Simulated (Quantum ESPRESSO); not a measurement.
# HfO2 (Fm-3m): zone-centre phonons, part 2 of 4

Aim: the zone-centre modes of HfO2 (Fm-3m).

Quantum ESPRESSO 7.5; DFT LDA, scalar-relativistic, plane waves, PseudoDojo norm-conserving pseudopotentials.

So far. Step 2 (A probe with smearing): A gap of 3.6 eV opens on this mesh, so the crystal is taken as an insulator; the start stands at -22 GPa. Step 4 (Self-consistent run for the response): The cell stands at -0.002 GPa, close enough for phonons.

## 5. Zone-centre response

At q = 0 one unit cell holds all displacements; symmetry groups them into irreducible representations that are solved one by one. The response to a field gives ε∞ and the Born charges, which polar modes need.

File ph.in:

```
phonons
 &inputph
    prefix='x',
    outdir='./tmp',
    fildyn='g.dyn',
    tr2_ph=1.0d-18,
    epsil=.true.,
 /
0.000000000000 0.000000000000 0.000000000000
```

Command:

```bash
$ OMP_NUM_THREADS=1 mpirun -n 4 ph.x -nk 4 -in ph.in > ph.out
```

The log of the run:

```text
[banners, grids, parts of the stress and lines that vanish by symmetry left out]
[banner, memory and clock lines left out]
Program PHONON v.7.5

     ./tmp/x.save/

     IMPORTANT: XC functional enforced from input :
     Exchange-correlation= PW
                           (   1   4   0   0   0   0   0)
     Any further DFT definition will be discarded
     Please, verify this is what you really want

     G-vector sticks info

     Reading collected, re-writing distributed wavefunctions in ./tmp/

     Number and degeneracy of irreps per q-point
       N         xq(1)         xq(2)         xq(3)   N irreps
       1   0.000000000   0.000000000   0.000000000       3
        3   3   3

     Calculation of q =    0.0000000   0.0000000   0.0000000

     phonons

     bravais-lattice index     =            2
     lattice parameter (alat)  =       9.3763  a.u.
     unit-cell volume          =     206.0782 (a.u.)^3
     number of atoms/cell      =            3
     number of atomic types    =            2
     kinetic-energy cut-off    =      92.0000  Ry
     charge density cut-off    =     368.0000  Ry
     convergence threshold     =      1.0E-18
     beta                      =       0.7000
     number of iterations used =            4
     Exchange-correlation= PW
                           (   1   4   0   0   0   0   0)

     celldm(1)=    9.37628  celldm(2)=    0.00000  celldm(3)=    0.00000
     celldm(4)=    0.00000  celldm(5)=    0.00000  celldm(6)=    0.00000

     crystal axes: (cart. coord. in units of alat)
               a(1) = ( -0.5000  0.0000  0.5000 )
               a(2) = (  0.0000  0.5000  0.5000 )
               a(3) = ( -0.5000  0.5000  0.0000 )

     reciprocal axes: (cart. coord. in units 2 pi/alat)
               b(1) = ( -1.0000 -1.0000  1.0000 )
               b(2) = (  1.0000  1.0000  1.0000 )
               b(3) = ( -1.0000  1.0000 -1.0000 )

     Atoms inside the unit cell:

     Cartesian axes

     site n.  atom      mass           positions (alat units)
        1  Hf    178.4900   tau(    1) = (    0.00000    0.00000    0.00000  )
        2  O      15.9990   tau(    2) = (   -0.75000    0.75000    0.75000  )
        3  O      15.9990   tau(    3) = (   -0.25000    0.25000    0.25000  )

     Computing dynamical matrix for
                    q = (   0.0000000   0.0000000   0.0000000 )

     49 Sym.Ops. (with q -> -q+G )

     G cutoff =  819.5009  (  24597 G-vectors)     FFT grid: ( 45, 45, 45)
     number of k points=    29
                       cart. coord. in units 2pi/alat
        k(    1) = (   0.0000000   0.0000000   0.0000000), wk =   0.0039062
        k(    2) = (  -0.1250000   0.1250000  -0.1250000), wk =   0.0312500
        k(    3) = (  -0.2500000   0.2500000  -0.2500000), wk =   0.0312500
        [... further k-points left out ...]

     PseudoPot. # 1 for Hf read from file:
     ./pseudo/Hf.upf
     Pseudo is Norm-conserving + core correction, Zval = 12.0
     Using radial grid of 1618 points,  8 beta functions with:
                l(1) =   0
                l(2) =   0
                l(3) =   1
                l(4) =   1
                l(5) =   2
                l(6) =   2
                l(7) =   3
                l(8) =   3

     PseudoPot. # 2 for O  read from file:
     ./pseudo/O.upf
     Pseudo is Norm-conserving + core correction, Zval =  6.0
     Using radial grid of  926 points,  5 beta functions with:
                l(1) =   0
                l(2) =   0
                l(3) =   1
                l(4) =   1
                l(5) =   2

     Mode symmetry, O_h (m-3m)  point group:

     Electric field:
     Dielectric constant
     Born effective charges as d Force / d E

     Atomic displacements:
     There are    3 irreducible representations

     Representation     1      3 modes -  To be done

     Representation     2      3 modes -  To be done

     Representation     3      3 modes -  To be done

     Alpha used in Ewald sum =   2.8000

     Electric Fields Calculation

      iter #   1   av.it.:   7.3
      thresh= 1.000E-02 alpha_mix =  0.700 |ddv_scf|^2 =  1.013E-08

      iter #   2   av.it.:  14.7
      thresh= 1.006E-05 alpha_mix =  0.700 |ddv_scf|^2 =  2.294E-10

      iter #   3   av.it.:  14.8
      thresh= 1.515E-06 alpha_mix =  0.700 |ddv_scf|^2 =  1.109E-11

      iter #   4   av.it.:  14.9
      thresh= 3.330E-07 alpha_mix =  0.700 |ddv_scf|^2 =  3.073E-13

      iter #   5   av.it.:  14.4
      thresh= 5.543E-08 alpha_mix =  0.700 |ddv_scf|^2 =  9.952E-15

      iter #   6   av.it.:  14.1
      thresh= 9.976E-09 alpha_mix =  0.700 |ddv_scf|^2 =  1.718E-17

      iter #   7   av.it.:  14.9
      thresh= 4.144E-10 alpha_mix =  0.700 |ddv_scf|^2 =  9.127E-19

     End of electric fields calculation

          Dielectric constant in cartesian axis

          (       5.228120842      -0.000000000      -0.000000000 )
          (      -0.000000000       5.228120842       0.000000000 )
          (      -0.000000000       0.000000000       5.228120842 )

          Effective charges (d Force / dE) in cartesian axis without acoustic sum rule applied (asr)

           atom    1  Hf    Mean Z*:        5.54601
      Ex  (        5.54601       -0.00000        0.00000 )
      Ey  (       -0.00000        5.54601       -0.00000 )
      Ez  (        0.00000       -0.00000        5.54601 )
           atom    2  O     Mean Z*:       -2.77274
      Ex  (       -2.77274        0.00000       -0.00000 )
      Ey  (        0.00000       -2.77274        0.00000 )
      Ez  (       -0.00000        0.00000       -2.77274 )
           atom    3  O     Mean Z*:       -2.77274
      Ex  (       -2.77274       -0.00000       -0.00000 )
      Ey  (       -0.00000       -2.77274        0.00000 )
      Ez  (       -0.00000        0.00000       -2.77274 )

          Effective charges Sum: Mean:        0.00053
              0.00053       -0.00000       -0.00000
             -0.00000        0.00053        0.00000
             -0.00000        0.00000        0.00053

          Effective charges (d Force / dE) in cartesian axis with asr applied:
           atom    1  Hf    Mean Z*:        5.54583
      E*x (        5.54583       -0.00000        0.00000 )
      E*y (       -0.00000        5.54583       -0.00000 )
      E*z (        0.00000       -0.00000        5.54583 )
           atom    2  O     Mean Z*:       -2.77292
      E*x (       -2.77292        0.00000       -0.00000 )
      E*y (        0.00000       -2.77292        0.00000 )
      E*z (       -0.00000        0.00000       -2.77292 )
           atom    3  O     Mean Z*:       -2.77292
      E*x (       -2.77292       -0.00000       -0.00000 )
      E*y (       -0.00000       -2.77292        0.00000 )
      E*z (       -0.00000        0.00000       -2.77292 )

     Representation #   1 modes #   1   2   3

     Self-consistent Calculation

      iter #   1   av.it.:   8.5
      thresh= 1.000E-02 alpha_mix =  0.700 |ddv_scf|^2 =  7.853E-07

      iter #   2   av.it.:  14.9
      thresh= 8.862E-05 alpha_mix =  0.700 |ddv_scf|^2 =  2.444E-08

      iter #   3   av.it.:  14.7
      thresh= 1.563E-05 alpha_mix =  0.700 |ddv_scf|^2 =  4.326E-11

      iter #   4   av.it.:  15.0
      thresh= 6.577E-07 alpha_mix =  0.700 |ddv_scf|^2 =  3.039E-13

      iter #   5   av.it.:  14.8
      thresh= 5.512E-08 alpha_mix =  0.700 |ddv_scf|^2 =  1.706E-15

      iter #   6   av.it.:  15.1
      thresh= 4.130E-09 alpha_mix =  0.700 |ddv_scf|^2 =  1.428E-17

      iter #   7   av.it.:  15.2
      thresh= 3.779E-10 alpha_mix =  0.700 |ddv_scf|^2 =  3.253E-19

     End of self-consistent calculation

     Convergence has been achieved

     Representation #   2 modes #   4   5   6

     Self-consistent Calculation

[...]
End of self-consistent calculation

     Convergence has been achieved

     Representation #   3 modes #   7   8   9

     Self-consistent Calculation

[...]
iter #   2   av.it.:  14.8
      thresh= 8.728E-05 alpha_mix =  0.700 |ddv_scf|^2 =  3.833E-08

      iter #   3   av.it.:  14.8
      thresh= 1.958E-05 alpha_mix =  0.700 |ddv_scf|^2 =  2.281E-10

      iter #   4   av.it.:  14.6
      thresh= 1.510E-06 alpha_mix =  0.700 |ddv_scf|^2 =  6.867E-13

      iter #   5   av.it.:  14.7
      thresh= 8.287E-08 alpha_mix =  0.700 |ddv_scf|^2 =  2.030E-14

      iter #   6   av.it.:  14.6
      thresh= 1.425E-08 alpha_mix =  0.700 |ddv_scf|^2 =  1.358E-16

      iter #   7   av.it.:  14.4
      thresh= 1.165E-09 alpha_mix =  0.700 |ddv_scf|^2 =  7.763E-18

      iter #   8   av.it.:  14.6
      thresh= 2.786E-10 alpha_mix =  0.700 |ddv_scf|^2 =  2.954E-20

     End of self-consistent calculation

     Convergence has been achieved

     Number of q in the star =    1
     List of q in the star:
          1   0.000000000   0.000000000   0.000000000

          Dielectric constant in cartesian axis

          (       5.228120842      -0.000000000      -0.000000000 )
          (      -0.000000000       5.228120842       0.000000000 )
          (      -0.000000000       0.000000000       5.228120842 )

          Effective charges (d Force / dE) in cartesian axis without acoustic sum rule applied (asr)

           atom    1  Hf    Mean Z*:        5.54601
      Ex  (        5.54601       -0.00000        0.00000 )
      Ey  (       -0.00000        5.54601       -0.00000 )
      Ez  (        0.00000       -0.00000        5.54601 )
           atom    2  O     Mean Z*:       -2.77274
      Ex  (       -2.77274        0.00000       -0.00000 )
      Ey  (        0.00000       -2.77274        0.00000 )
      Ez  (       -0.00000        0.00000       -2.77274 )
           atom    3  O     Mean Z*:       -2.77274
      Ex  (       -2.77274       -0.00000       -0.00000 )
      Ey  (       -0.00000       -2.77274        0.00000 )
      Ez  (       -0.00000        0.00000       -2.77274 )

          Effective charges Sum: Mean:        0.00053
              0.00053       -0.00000       -0.00000
             -0.00000        0.00053        0.00000
             -0.00000        0.00000        0.00053

          Effective charges (d Force / dE) in cartesian axis with asr applied:
           atom    1  Hf    Mean Z*:        5.54583
      E*x (        5.54583       -0.00000        0.00000 )
      E*y (       -0.00000        5.54583       -0.00000 )
      E*z (        0.00000       -0.00000        5.54583 )
           atom    2  O     Mean Z*:       -2.77292
      E*x (       -2.77292        0.00000       -0.00000 )
      E*y (        0.00000       -2.77292        0.00000 )
      E*z (       -0.00000        0.00000       -2.77292 )
           atom    3  O     Mean Z*:       -2.77292
      E*x (       -2.77292       -0.00000       -0.00000 )
      E*y (       -0.00000       -2.77292        0.00000 )
      E*z (       -0.00000        0.00000       -2.77292 )

     Diagonalizing the dynamical matrix

     q = (    0.000000000   0.000000000   0.000000000 )

 **************************************************************************
     freq (    1) =       0.018775 [THz] =       0.626261 [cm-1]
     freq (    2) =       0.018775 [THz] =       0.626261 [cm-1]
     freq (    3) =       0.018775 [THz] =       0.626261 [cm-1]
     freq (    4) =       7.757791 [THz] =     258.772062 [cm-1]
     freq (    5) =       7.757791 [THz] =     258.772062 [cm-1]
     freq (    6) =       7.757791 [THz] =     258.772062 [cm-1]
     freq (    7) =      18.333952 [THz] =     611.554811 [cm-1]
     freq (    8) =      18.333952 [THz] =     611.554811 [cm-1]
     freq (    9) =      18.333952 [THz] =     611.554811 [cm-1]
 **************************************************************************

     Mode symmetry, O_h (m-3m)  point group:

     freq (   1-   3) =          0.6  [cm-1]   --> T_1u G_15  G_4- I
     freq (   4-   6) =        258.8  [cm-1]   --> T_1u G_15  G_4- I
     freq (   7-   9) =        611.6  [cm-1]   --> T_2g G_25' G_5+ R
```

Run time: 4.6 min. Hardware: 4 MPI ranks of Arm Neoverse V1, shared host.

This step gave:

```
miss of the charge sum rule                                       : 5.30e-4 e
largest acoustic frequency at the zone centre before the sum rule : 0.63 cm⁻¹
highest optical zone-centre mode (no LO-TO term)                  : 611.5 cm⁻¹
lowest optical zone-centre mode                                   : 258.8 cm⁻¹
mean high-frequency dielectric constant                           : 5.228
largest Born charge in size (third of the trace)                  : 5.546 e
```

Born charge (rows field, columns displacement), before the sum rule (e), principal values of the symmetric part by kind of site:

```tsv
atom	atoms with these values	low	middle	high	mean
Hf1	1	5.55	5.55	5.55	5.55
O2	2	-2.77	-2.77	-2.77	-2.77
```

In full for Hf1:

```
5.55 0.00 0.00
0.00 5.55 0.00
0.00 0.00 5.55
```

High-frequency dielectric tensor:

```
5.23 0.00 0.00
0.00 5.23 0.00
0.00 0.00 5.23
```

The acoustic modes at Γ come out as far as 0.6 cm⁻¹ from zero, where they should vanish, a small numerical error; the Born charges miss their sum rule by 5.3e-4 e, which is good.

## 6. Modes with the sum rule

A rigid shift of the crystal must cost nothing, but grids and finite bases break this; the acoustic sum rule is imposed before the matrix is diagonalised again. With Born charges the intensities follow, and the static dielectric tensor.

File dynmat.in:

```
 &input
    fildyn='g.dyn',
    asr='simple',
    fileig='dynmat.eig',
    lperm=.true.,
 /
```

Command:

```bash
$ dynmat.x -in dynmat.in > dynmat.out
```

The log of the run:

```text
[banner, memory and clock lines left out]
Program DYNMAT v.7.5

     Reading Dynamical Matrix from file g.dyn
     ...Force constants read
     ...epsilon and Z* read
     A direction for q was not specified:TO-LO splitting will be absent

     Polarizability (A^3 units)
     multiply by 0.415046 for Clausius-Mossotti correction
        10.274790   -0.000000   -0.000000
        -0.000000   10.274790    0.000000
        -0.000000    0.000000   10.274790

     IR activities are in (D/A)^2/amu units

# mode   [cm-1]    [THz]      IR
    1     -0.00   -0.0000    0.0000
    2     -0.00   -0.0000    0.0000
    3      0.00    0.0000    0.0000
    4    258.77    7.7577   26.1513
    5    258.77    7.7577   26.1513
    6    258.77    7.7577   26.1513
    7    611.55   18.3339    0.0000
    8    611.55   18.3339    0.0000
    9    611.55   18.3339    0.0000

Electronic dielectric permittivity tensor (relative, adimensional)
         5.228121   -0.000000   -0.000000
        -0.000000    5.228121    0.000000
        -0.000000    0.000000    5.228121

 ... with zone-center polar mode contributions
        32.504122   -0.000000    0.000000
        -0.000000   32.504122   -0.000000
         0.000000   -0.000000   32.504122

[end of the log left out, with the tail of the file of modes that dynmat.x writes under the same name]
```

Run time: 0.45 s. Hardware: 1 thread.

Read from the output:

| Property | Result |
| --- | --- |
| mean static dielectric constant | 32.50 |

Unit eigenvectors of the mass-weighted matrix after the sum rule; no LO-TO term. The modes at Γ (shares of kinetic energy by element, %):

```tsv
mode	frequency (cm⁻¹)	symmetry	Hf %	O %
1	0.0	acoustic	85	15
2	0.0	acoustic	85	15
3	0.0	acoustic	85	15
4	258.8	T1u	15	85
5	258.8	T1u	15	85
6	258.8	T1u	15	85
7	611.6	T2g	0	100
8	611.6	T2g	0	100
9	611.6	T2g	0	100
```

Displacements in mode 4 (258.8 cm⁻¹), the largest set to 1:
```
Hf1  0.01 -0.04 -0.18
O2  -0.07  0.25  1.00
O3  -0.07  0.25  1.00
```

Displacements in mode 9 (611.6 cm⁻¹), the largest set to 1:
```
Hf1  0.00  0.00  0.00
O2   0.00  0.00  1.00
O3   0.00  0.00 -1.00
```

Degenerate modes summed, no LO-TO term. Lines of the infrared spectrum (strongest = 100):

```tsv
position (cm⁻¹)	lines merged	label	IR intensity, relative
259	3	T1u	100
612	3	T2g	0.0
```

Static dielectric tensor (ions relaxed, fixed cell):

```
32.50  0.00  0.00
 0.00 32.50  0.00
 0.00  0.00 32.50
```

The rule moves no optical mode by more than 0.1 cm⁻¹.

## 7. The LO-TO splitting (1 0 0)

A longitudinal polar mode sets up a macroscopic field that stiffens it; the term hangs on the direction from which q goes to zero.

File dynmat.in:

```
 &input
    fildyn='g.dyn',
    asr='simple',
    fileig='dynmat.eig',
    q(1)=1.0,
    q(2)=0.0,
    q(3)=0.0,
 /
```

Command:

```bash
$ dynmat.x -in dynmat.in > dynmat.out
```

The log of the run:

```text
[banner, memory and clock lines left out]
Program DYNMAT v.7.5

     Reading Dynamical Matrix from file g.dyn
     ...Force constants read
     ...epsilon and Z* read

     Polarizability (A^3 units)
     multiply by 0.415046 for Clausius-Mossotti correction
        10.274790   -0.000000   -0.000000
        -0.000000   10.274790    0.000000
        -0.000000    0.000000   10.274790

     IR activities are in (D/A)^2/amu units

# mode   [cm-1]    [THz]      IR
    1     -0.00   -0.0000    0.0000
    2      0.00    0.0000    0.0000
    3      0.00    0.0000    0.0000
    4    258.77    7.7577   26.1513
    5    258.77    7.7577   26.1513
    6    611.55   18.3339    0.0000
    7    611.55   18.3339    0.0000
    8    611.55   18.3339    0.0000
    9    645.23   19.3434   26.1513

[end of the log left out, with the tail of the file of modes that dynmat.x writes under the same name]
```

Elapsed: 0.46 s, on 1 thread.

Numbers from this step:

| Quantity | Value |
| --- | --- |
| highest mode moved by the LO-TO term | 645.2 cm⁻¹ |

Zone-centre frequencies as printed; negative means imaginary. Modes:

```tsv
mode	frequency (cm⁻¹)
1	0
2	0
3	0
4	258.8
5	258.8
6	611.5
7	611.5
8	611.5
9	645.2
```

The field moves one mode, from 259 to 645 cm⁻¹; the others stay.

## 8. Self-consistent run for the response, volume × 0.94

Bonds stiffen under compression, so frequencies follow the volume; the atoms are not relaxed anew.

File scf.in:

```
 &control
    calculation='scf',
    prefix='x',
    outdir='./tmp',
    pseudo_dir='./pseudo',
    tprnfor=.true.,
    tstress=.true.,
 /
 &system
    ibrav=2,
    celldm(1)=9.18487586,
    nat=3,
    ntyp=2,
    ecutwfc=92.0,
    occupations='fixed',
    nbnd=14,
 /
 &electrons
    conv_thr=1.0d-12,
    mixing_beta=0.7,
    electron_maxstep=100,
 /
ATOMIC_SPECIES
 Hf    178.4900  Hf.upf
 O      15.9990  O.upf
ATOMIC_POSITIONS crystal
 Hf     0.000000000   0.000000000   0.000000000
 O      0.750000000   0.750000000   0.750000000
 O      0.250000000   0.250000000   0.250000000
K_POINTS automatic
 8 8 8 0 0 0
```

Command:

```bash
$ OMP_NUM_THREADS=1 mpirun -n 4 pw.x -nk 4 -in scf.in > scf.out
```

The log of the run:

```text
[banners, grids, parts of the stress and lines that vanish by symmetry left out]
[banner, memory and clock lines left out]
Program PWSCF v.7.5

[...]
kinetic-energy cutoff     =      92.0000  Ry
     charge density cutoff     =     368.0000  Ry
     scf convergence threshold =      1.0E-12
[...]
Exchange-correlation= SLA  PW   NOGX NOGC
                           (   1   4   0   0   0   0   0)
[...]
48 Sym. Ops., with inversion, found
[...]
number of k points=    29
[...]
End of self-consistent calculation
[...]
highest occupied, lowest unoccupied level (ev):    14.1709   18.1272
!    total energy              =    -179.41277850 Ry
[...]
convergence has been achieved in  25 iterations
[...]
atom    1 type  1   force =     0.00000000    0.00000000    0.00000000
     atom    2 type  2   force =     0.00000000    0.00000000    0.00000000
     atom    3 type  2   force =     0.00000000    0.00000000   -0.00000000
     Total force =     0.000000     Total SCF correction =     0.000000
[...]
total   stress  (Ry/bohr**3)                   (kbar)     P=      206.53
[...]
XML data file, charge density, pseudopotentials, collected wavefunctions
```

It took 15 s on 4 MPI ranks; 59 s of CPU time.

Numbers from this step:

* volume per atom: 9.568 Å³
* pressure: 20.65 GPa
* gap on the k-mesh: 3.956 eV

[end of part 2 of 4]

[Host names and launcher messages were left out of these logs when they were recorded.]

[Logs are printed without paths, hosts, clocks, repeated set-up lines and the standing remarks that a program may print on its own settings, such as how far it seeks lower states.]

[Hosts, paths, dates, database ids (printed as entryN), source tags and the programs' standing remarks are cut or masked in the printed files.]
